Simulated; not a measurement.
Entries from a set of simulations; values are calculated unless marked as measured.

CuAu in the L11 ordering: electron–phonon coupling and resistivity. Symmetry: R-3m, No. 166, trigonal system. The conventional cell has a = 2.831 Å, b = 2.831 Å, c = 12.556 Å, α = 90.00°, β = 90.00°, γ = 120.00°. Au has 6 Cu at 2.66 Å and 6 Au at 2.83 Å nearest. Nearest to Cu lie 6 Au at 2.66 Å and 6 Cu at 2.83 Å. Farther neighbours are not listed. The calculation used DFT PBEsol, scalar-relativistic, plane waves, PAW, with cutoff 420 eV, 6×6×6 k-mesh, Methfessel-Paxton occupations, smearing width 0.2 eV, 12×12×12 scattering mesh, electron occupations off, 2×2×2 q-mesh in one of its runs. The run is PBEsol, q 2×2×2, k 6×6×6, scattering 12×12×12. The coupling constant λ is 0.213, the log mean phonon energy ħω_log is 9.03 meV and the states at the Fermi level are 0.308 states/eV/spin/cell. The resistivity at 300 K, principal values is 3.43, 3.43, 3.65 μΩ cm and the Drude plasma energy is 8.41 eV. The resistivity times mean free path is 8.02 × 10⁻¹⁶ Ω m² and the Hall coefficient at 300 K is -3.3 × 10⁻¹¹ m³/C. The change between its two finest scattering meshes is λ 1 %, resistivity at 300 K 9 % and the time of that run is 70 s. It took 7 runs, 17 min in all on 4 threads of Intel Xeon Platinum 8488C (Sapphire Rapids), shared host (the runs of this entry). On the last rung that gave a resistivity at the base settings (q 2×2×2, k 6×6×6, scattering 12×12×12), CuAu in the L11 ordering has λ = 0.21 and a phonon-limited resistivity of 3.50 μΩ cm at 300 K. Twice the integral of α²F/ω over this curve gives λ = 0.21, half of it from below 9.19 meV. The structure was built from a prototype and need not be the compound's stable phase. The program's warnings: eigensolver not converged. No spin–orbit coupling, which matters for Au. The structure is a hand-built model. By the run's own test, which takes the component that moves most, the resistivity at 300 K moves by 9 % between its two finest scattering meshes, so it is not converged. In the run quoted no mode is imaginary at the wavevectors of the 2×2×2 mesh; wavevectors off that mesh are interpolated. Only scattering by harmonic phonons counts; impurities, grain boundaries and thermal expansion are left out. The structure was built by hand as an ordered model, and its stability against other phases was not tested.

[Hosts, paths, dates, database ids (printed as entryN), source tags and the programs' standing remarks are cut or masked in the printed files.]
